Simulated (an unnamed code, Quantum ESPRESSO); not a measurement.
# Ballistic transmission: B chain with one P atom in line, part 2 of 4

Wanted: the transmission near the Fermi level and the conductance of this junction: B chain with one P atom in line.

Quantum ESPRESSO 7.5; plane-wave DFT, PBEsol, GBRV ultrasoft pseudopotentials; cross-check by the unnamed code with PAW datasets.

So far. Step 2 (Self-consistent run): The run needed 19 iterations to bring the estimated error under 1e-07 Ry; the largest force on any atom, held or free, is 1.42 eV/Å.

## Step 3: The open system

Level of this step: transmission by pwcond, lead and junction from one cell; plane-wave DFT, PBEsol, GBRV ultrasoft pseudopotentials (Quantum ESPRESSO).

prefixt takes both regions from one run: the lead from 0 to bdl, the scattering region from bdl to bds (units of alat). ikind = 1 puts the same lead on both sides. The program's T_tot counts both spins in a run without spin; the tables below give T per spin.

Input file cond.in:

```
&inputcond
  outdir = './out'
  prefixt = 'scf'
  tran_file = 'cond.dat'
  bdl = 0.6200000000
  bds = 2.7484000000
  ikind = 1
  ewind = 4.0
  epsproj = 1e-05
  nz1 = 7
  energy0 = 2.0
  denergy = -0.1
/
1
  0.00000000 0.00000000 1.00000000
41
```

Launch:

```console
$ OMP_NUM_THREADS=1 mpirun -n 2 pwcond.x -in cond.in > cond.out
```

What it wrote:

```text
[banner, memory and clock lines left out]
Program PWCOND v.7.5 starts

          URL

     ./out/scf.save/

     IMPORTANT: XC functional enforced from input :
     Exchange-correlation= PBESOL
                           (   1   4  10   8   0   0   0)
     Any further DFT definition will be discarded
     Please, verify this is what you really want

     negative rho (up, down):  2.048E-05 0.000E+00
     Reading collected, re-writing distributed wavefunctions

===== INPUT FILE containing all the regions =====

     GEOMETRY:

     lattice parameter (alat)  =      14.1729  a.u.
     the volume                =    7824.5673 (a.u.)^3
     the cross section         =     200.8724 (a.u.)^2
     l of the unit cell        =       2.7484 (alat)
     number of atoms/cell      =           13
     number of atomic types    =            2

     crystal axes: (cart. coord. in units of alat)
               a(1) = (  1.0000  0.0000  0.0000 )
               a(2) = (  0.0000  1.0000  0.0000 )
               a(3) = (  0.0000  0.0000  2.7484 )

   Cartesian axes

     site n.     atom                  positions (alat units)
          1        B      tau(  1)=(  0.5000  0.5000  2.7484  )
          2        B      tau(  2)=(  0.5000  0.5000  0.2067  )
          3        B      tau(  3)=(  0.5000  0.5000  0.4133  )
          4        B      tau(  4)=(  0.5000  0.5000  0.6200  )
          5        B      tau(  5)=(  0.5000  0.5000  0.8267  )
          6        B      tau(  6)=(  0.5000  0.5000  1.0333  )
          7        P      tau(  7)=(  0.5000  0.5000  1.2709  )
          8        B      tau(  8)=(  0.5000  0.5000  1.5084  )
          9        B      tau(  9)=(  0.5000  0.5000  1.7151  )
         10        B      tau( 10)=(  0.5000  0.5000  1.9217  )
         11        B      tau( 11)=(  0.5000  0.5000  2.1284  )
         12        B      tau( 12)=(  0.5000  0.5000  2.3351  )
         13        B      tau( 13)=(  0.5000  0.5000  2.5417  )

     nr1s                      =           54
     nr2s                      =           54
     nr3s                      =          150
     nr1sx                     =           54
     nr2sx                     =           54
     nr3sx                     =          150
     nr1                       =           60
     nr2                       =           60
     nr3                       =          162
     nr1x                      =           60
     nr2x                      =           60
     nr3x                      =          162

 _______________________________
  Radii of nonlocal spheres:

     type       ibeta     ang. mom.          radius (alat units)
       B          1         0                    0.0882
       B          2         0                    0.0882
       B          3         1                    0.0882
       B          4         1                    0.0882
       P          1         0                    0.1062
       P          2         0                    0.1062
       P          3         1                    0.1062
       P          4         1                    0.1062
       P          5         2                    0.1062
       P          6         2                    0.1062
----- General information -----

--- T calc. with identical leads (ikind=1) ---

     nrx                       =           54
     nry                       =           54
     nz1                       =            7

     energy0               =         2.0E+00
     denergy               =        -1.0E-01
     nenergy               =         41
     ecut2d                =         3.4E+01
     ewind                 =         4.0E+00
     epsproj               =         1.0E-05

     number of k_|| points=    1
                       cryst. coord.
        k(    1) = (   0.0000000   0.0000000), wk =   1.0000000
----- Information about left/right lead -----

     nocros                   =            8
     noins                    =           16
     norb                     =           32
     norbf                    =           98
     nrz                      =           34

      iorb      type   ibeta   ang. mom.   m       position (alat)
        1        1       1        0        1   taunew(   1)=(  0.5000  0.5000  0.0000)
        2        1       2        0        1   taunew(   2)=(  0.5000  0.5000  0.0000)
        3        1       3        1        1   taunew(   3)=(  0.5000  0.5000  0.0000)
        4        1       3        1        2   taunew(   4)=(  0.5000  0.5000  0.0000)
        5        1       3        1        3   taunew(   5)=(  0.5000  0.5000  0.0000)
        6        1       4        1        1   taunew(   6)=(  0.5000  0.5000  0.0000)
        7        1       4        1        2   taunew(   7)=(  0.5000  0.5000  0.0000)
        8        1       4        1        3   taunew(   8)=(  0.5000  0.5000  0.0000)
        9        1       1        0        1   taunew(   9)=(  0.5000  0.5000  0.2067)
       10        1       2        0        1   taunew(  10)=(  0.5000  0.5000  0.2067)
       11        1       3        1        1   taunew(  11)=(  0.5000  0.5000  0.2067)
       12        1       3        1        2   taunew(  12)=(  0.5000  0.5000  0.2067)
       13        1       3        1        3   taunew(  13)=(  0.5000  0.5000  0.2067)
       14        1       4        1        1   taunew(  14)=(  0.5000  0.5000  0.2067)
       15        1       4        1        2   taunew(  15)=(  0.5000  0.5000  0.2067)
       16        1       4        1        3   taunew(  16)=(  0.5000  0.5000  0.2067)
       17        1       1        0        1   taunew(  17)=(  0.5000  0.5000  0.4133)
       18        1       2        0        1   taunew(  18)=(  0.5000  0.5000  0.4133)
       19        1       3        1        1   taunew(  19)=(  0.5000  0.5000  0.4133)
       20        1       3        1        2   taunew(  20)=(  0.5000  0.5000  0.4133)
       21        1       3        1        3   taunew(  21)=(  0.5000  0.5000  0.4133)
       22        1       4        1        1   taunew(  22)=(  0.5000  0.5000  0.4133)
       23        1       4        1        2   taunew(  23)=(  0.5000  0.5000  0.4133)
       24        1       4        1        3   taunew(  24)=(  0.5000  0.5000  0.4133)
       25        1       1        0        1   taunew(  25)=(  0.5000  0.5000  0.6200)
       26        1       2        0        1   taunew(  26)=(  0.5000  0.5000  0.6200)
       27        1       3        1        1   taunew(  27)=(  0.5000  0.5000  0.6200)
       28        1       3        1        2   taunew(  28)=(  0.5000  0.5000  0.6200)
       29        1       3        1        3   taunew(  29)=(  0.5000  0.5000  0.6200)
[...]
64        1       4        1        1   taunew(  64)=(  0.5000  0.5000  1.3017)
       65        1       4        1        2   taunew(  65)=(  0.5000  0.5000  1.3017)
       66        1       4        1        3   taunew(  66)=(  0.5000  0.5000  1.3017)
       67        1       1        0        1   taunew(  67)=(  0.5000  0.5000  1.5084)
       68        1       2        0        1   taunew(  68)=(  0.5000  0.5000  1.5084)
       69        1       3        1        1   taunew(  69)=(  0.5000  0.5000  1.5084)
       70        1       3        1        2   taunew(  70)=(  0.5000  0.5000  1.5084)
       71        1       3        1        3   taunew(  71)=(  0.5000  0.5000  1.5084)
       72        1       4        1        1   taunew(  72)=(  0.5000  0.5000  1.5084)
       73        1       4        1        2   taunew(  73)=(  0.5000  0.5000  1.5084)
       74        1       4        1        3   taunew(  74)=(  0.5000  0.5000  1.5084)
       75        1       1        0        1   taunew(  75)=(  0.5000  0.5000  1.7151)
       76        1       2        0        1   taunew(  76)=(  0.5000  0.5000  1.7151)
       77        1       3        1        1   taunew(  77)=(  0.5000  0.5000  1.7151)
       78        1       3        1        2   taunew(  78)=(  0.5000  0.5000  1.7151)
       79        1       3        1        3   taunew(  79)=(  0.5000  0.5000  1.7151)
       80        1       4        1        1   taunew(  80)=(  0.5000  0.5000  1.7151)
       81        1       4        1        2   taunew(  81)=(  0.5000  0.5000  1.7151)
       82        1       4        1        3   taunew(  82)=(  0.5000  0.5000  1.7151)
       83        1       1        0        1   taunew(  83)=(  0.5000  0.5000  1.9217)
       84        1       2        0        1   taunew(  84)=(  0.5000  0.5000  1.9217)
       85        1       3        1        1   taunew(  85)=(  0.5000  0.5000  1.9217)
       86        1       3        1        2   taunew(  86)=(  0.5000  0.5000  1.9217)
       87        1       3        1        3   taunew(  87)=(  0.5000  0.5000  1.9217)
       88        1       4        1        1   taunew(  88)=(  0.5000  0.5000  1.9217)
       89        1       4        1        2   taunew(  89)=(  0.5000  0.5000  1.9217)
       90        1       4        1        3   taunew(  90)=(  0.5000  0.5000  1.9217)
       91        1       1        0        1   taunew(  91)=(  0.5000  0.5000  2.1284)
       92        1       2        0        1   taunew(  92)=(  0.5000  0.5000  2.1284)
       93        1       3        1        1   taunew(  93)=(  0.5000  0.5000  2.1284)
       94        1       3        1        2   taunew(  94)=(  0.5000  0.5000  2.1284)
       95        1       3        1        3   taunew(  95)=(  0.5000  0.5000  2.1284)
       96        1       4        1        1   taunew(  96)=(  0.5000  0.5000  2.1284)
       97        1       4        1        2   taunew(  97)=(  0.5000  0.5000  2.1284)
       98        1       4        1        3   taunew(  98)=(  0.5000  0.5000  2.1284)
 ngper, shell number =          545          70
 ngper, n2d =          545         119
---  E-Ef =    2.0000000  k =    0.0000000   0.0000000
---  ie =          1  ik =          1
 Nchannels of the left tip =            2
 Right moving states:
   k1(2pi/a)   k2(2pi/a)   E-Ef (eV)
  -0.3265130   0.0000001   2.0000000
  -0.3265130   0.0000001   2.0000000
 Left moving states:
   k1(2pi/a)   k2(2pi/a)   E-Ef (eV)
   0.3265130   0.0000001   2.0000000
   0.3265130   0.0000001   2.0000000

 to transmit
 Band j to band i transmissions and reflections:
    j         i     |T_ij|^2    |R_ij|^2

    1 -->     1     0.96976     0.02600
    1 -->     2     0.00000     0.00424
   Total T_j, R_j =    0.96976  0.03024

    2 -->     1     0.00000     0.00424
    2 -->     2     0.96976     0.02600
   Total T_j, R_j =    0.96976  0.03024

E-Ef(ev), T(x2 spins) =    2.0000000   3.8790589
---  E-Ef =    1.9000000  k =    0.0000000   0.0000000
---  ie =          2  ik =          1
 Nchannels of the left tip =            2
 Right moving states:
   k1(2pi/a)   k2(2pi/a)   E-Ef (eV)
  -0.3379279   0.0000001   1.9000000
  -0.3379279   0.0000001   1.9000000
 Left moving states:
   k1(2pi/a)   k2(2pi/a)   E-Ef (eV)
   0.3379279   0.0000001   1.9000000
   0.3379279   0.0000001   1.9000000

 to transmit
 Band j to band i transmissions and reflections:
    j         i     |T_ij|^2    |R_ij|^2

    1 -->     1     0.96953     0.02619
    1 -->     2     0.00000     0.00428
   Total T_j, R_j =    0.96953  0.03047

    2 -->     1     0.00000     0.00428
    2 -->     2     0.96953     0.02619
   Total T_j, R_j =    0.96953  0.03047

E-Ef(ev), T(x2 spins) =    1.9000000   3.8781197
---  E-Ef =    1.8000000  k =    0.0000000   0.0000000
---  ie =          3  ik =          1
 Nchannels of the left tip =            2
 Right moving states:
   k1(2pi/a)   k2(2pi/a)   E-Ef (eV)
  -0.3495339   0.0000001   1.8000000
  -0.3495339   0.0000001   1.8000000
 Left moving states:
   k1(2pi/a)   k2(2pi/a)   E-Ef (eV)
   0.3495339   0.0000001   1.8000000
   0.3495339   0.0000001   1.8000000

 to transmit
 Band j to band i transmissions and reflections:
    j         i     |T_ij|^2    |R_ij|^2

    1 -->     1     0.96927     0.02643
    1 -->     2     0.00000     0.00430
   Total T_j, R_j =    0.96927  0.03073

    2 -->     1     0.00000     0.00430
    2 -->     2     0.96927     0.02643
   Total T_j, R_j =    0.96927  0.03073

E-Ef(ev), T(x2 spins) =    1.8000000   3.8770645
[... further energies and points left out ...]
---  E-Ef =   -1.8000000  k =    0.0000000   0.0000000
---  ie =         39  ik =          1
 Nchannels of the left tip =            0
 Right moving states:
   k1(2pi/a)   k2(2pi/a)   E-Ef (eV)
 Left moving states:
   k1(2pi/a)   k2(2pi/a)   E-Ef (eV)

 to transmit
          E-Ef(ev), T =   -1.8000000   0.0000000
---  E-Ef =   -1.9000000  k =    0.0000000   0.0000000
---  ie =         40  ik =          1
 Nchannels of the left tip =            0
 Right moving states:
   k1(2pi/a)   k2(2pi/a)   E-Ef (eV)
 Left moving states:
   k1(2pi/a)   k2(2pi/a)   E-Ef (eV)

 to transmit
          E-Ef(ev), T =   -1.9000000   0.0000000
---  E-Ef =   -2.0000000  k =    0.0000000   0.0000000
---  ie =         41  ik =          1
 Nchannels of the left tip =            0
 Right moving states:
   k1(2pi/a)   k2(2pi/a)   E-Ef (eV)
 Left moving states:
   k1(2pi/a)   k2(2pi/a)   E-Ef (eV)

 to transmit
          E-Ef(ev), T =   -2.0000000   0.0000000
   T_tot     2.00000      0.38791E+01
   T_tot     1.90000      0.38781E+01
   T_tot     1.80000      0.38771E+01
   T_tot     1.70000      0.38760E+01
   T_tot     1.60000      0.38751E+01
   T_tot     1.50000      0.38745E+01
   T_tot     1.40000      0.38742E+01
   T_tot     1.30000      0.38743E+01
   T_tot     1.20000      0.38744E+01
   T_tot     1.10000      0.38742E+01
   T_tot     1.00000      0.38725E+01
   T_tot     0.90000      0.38661E+01
   T_tot     0.80000      0.38415E+01
   T_tot     0.70000      0.35884E+01
   T_tot     0.60000      0.39710E+01
   T_tot     0.50000      0.39525E+01
   T_tot     0.40000      0.39401E+01
   T_tot     0.30000      0.39307E+01
   T_tot     0.20000      0.39197E+01
   T_tot     0.10000      0.39051E+01
   T_tot    -0.00000      0.38852E+01
   T_tot    -0.10000      0.38584E+01
   T_tot    -0.20000      0.38227E+01
   T_tot    -0.30000      0.37757E+01
   T_tot    -0.40000      0.37127E+01
   T_tot    -0.50000      0.36255E+01
   T_tot    -0.60000      0.34970E+01
   T_tot    -0.70000      0.32892E+01
   T_tot    -0.80000      0.29108E+01
   T_tot    -0.90000      0.21174E+01
   T_tot    -1.00000      0.13988E+00
   T_tot    -1.10000      0.00000E+00
   T_tot    -1.20000      0.00000E+00
   T_tot    -1.30000      0.00000E+00
   T_tot    -1.40000      0.00000E+00
   T_tot    -1.50000      0.00000E+00
   T_tot    -1.60000      0.00000E+00
   T_tot    -1.70000      0.00000E+00
   T_tot    -1.80000      0.00000E+00
   T_tot    -1.90000      0.00000E+00
   T_tot    -2.00000      0.00000E+00

Note: The following floating-point exceptions are signalling: IEEE_UNDERFLOW_FLAG
Note: The following floating-point exceptions are signalling: IEEE_UNDERFLOW_FLAG
```

Read from the output:

* lead channels at the Fermi level, one spin: 2
* transmission at the Fermi level, one spin: 1.943
* conductance: 1.943 G₀

Per spin. Open channels against energy, zero at the Fermi level:

| energy (eV) | open channels |
| --- | --- |
| -2.00 | 0 |
| -1.80 | 0 |
| -1.60 | 0 |
| -1.40 | 0 |
| -1.20 | 0 |
| -1.00 | 2 |
| -0.90 | 2 |
| -0.70 | 2 |
| -0.50 | 2 |
| -0.30 | 2 |
| -0.10 | 2 |
| 0.00 | 2 |
| 0.10 | 2 |
| 0.30 | 2 |
| 0.50 | 2 |
| 0.70 | 2 |
| 0.90 | 2 |
| 1.00 | 2 |
| 1.20 | 2 |
| 1.40 | 2 |
| 1.60 | 2 |
| 1.80 | 2 |
| 2.00 | 2 |

Per spin. Transmission against energy, zero at the Fermi level:

energy (eV), transmission and a bar:
```
    -2.00       0.00 
    -1.90       0.00 
    -1.80       0.00 
    -1.70       0.00 
    -1.60       0.00 
    -1.50       0.00 
    -1.40       0.00 
    -1.20       0.00 
    -1.10       0.00 
    -1.00       0.07 #
    -0.90       1.06 ################
    -0.80       1.46 ######################
    -0.70       1.64 #########################
    -0.60       1.75 ##########################
    -0.50       1.81 ###########################
    -0.40       1.86 ############################
    -0.30       1.89 #############################
    -0.20       1.91 #############################
    -0.10       1.93 #############################
     0.00       1.94 #############################
     0.10       1.95 ##############################
     0.20       1.96 ##############################
     0.30       1.97 ##############################
     0.40       1.97 ##############################
     0.50       1.98 ##############################
     0.60       1.99 ##############################
     0.70       1.79 ###########################
     0.80       1.92 #############################
     0.90       1.93 #############################
     1.00       1.94 #############################
     1.10       1.94 #############################
     1.20       1.94 #############################
     1.40       1.94 #############################
     1.50       1.94 #############################
     1.60       1.94 #############################
     1.70       1.94 #############################
     1.80       1.94 #############################
     1.90       1.94 #############################
     2.00       1.94 #############################
```

At no point does T exceed the number of channels.

[end of part 2 of 4]

[Logs are printed without paths, hosts, clocks, repeated set-up lines and the standing remarks that a program may print on its own settings, such as how far it seeks lower states.]

[Hosts, paths, dates, database ids (printed as entryN), source tags and the programs' standing remarks are cut or masked in the printed files.]

[Maps of the electrostatic potential energy from the unnamed code leave out the sawtooth potential of an applied field or a dipole correction, so their vacuum need not be flat; planar profiles and work functions include it.]
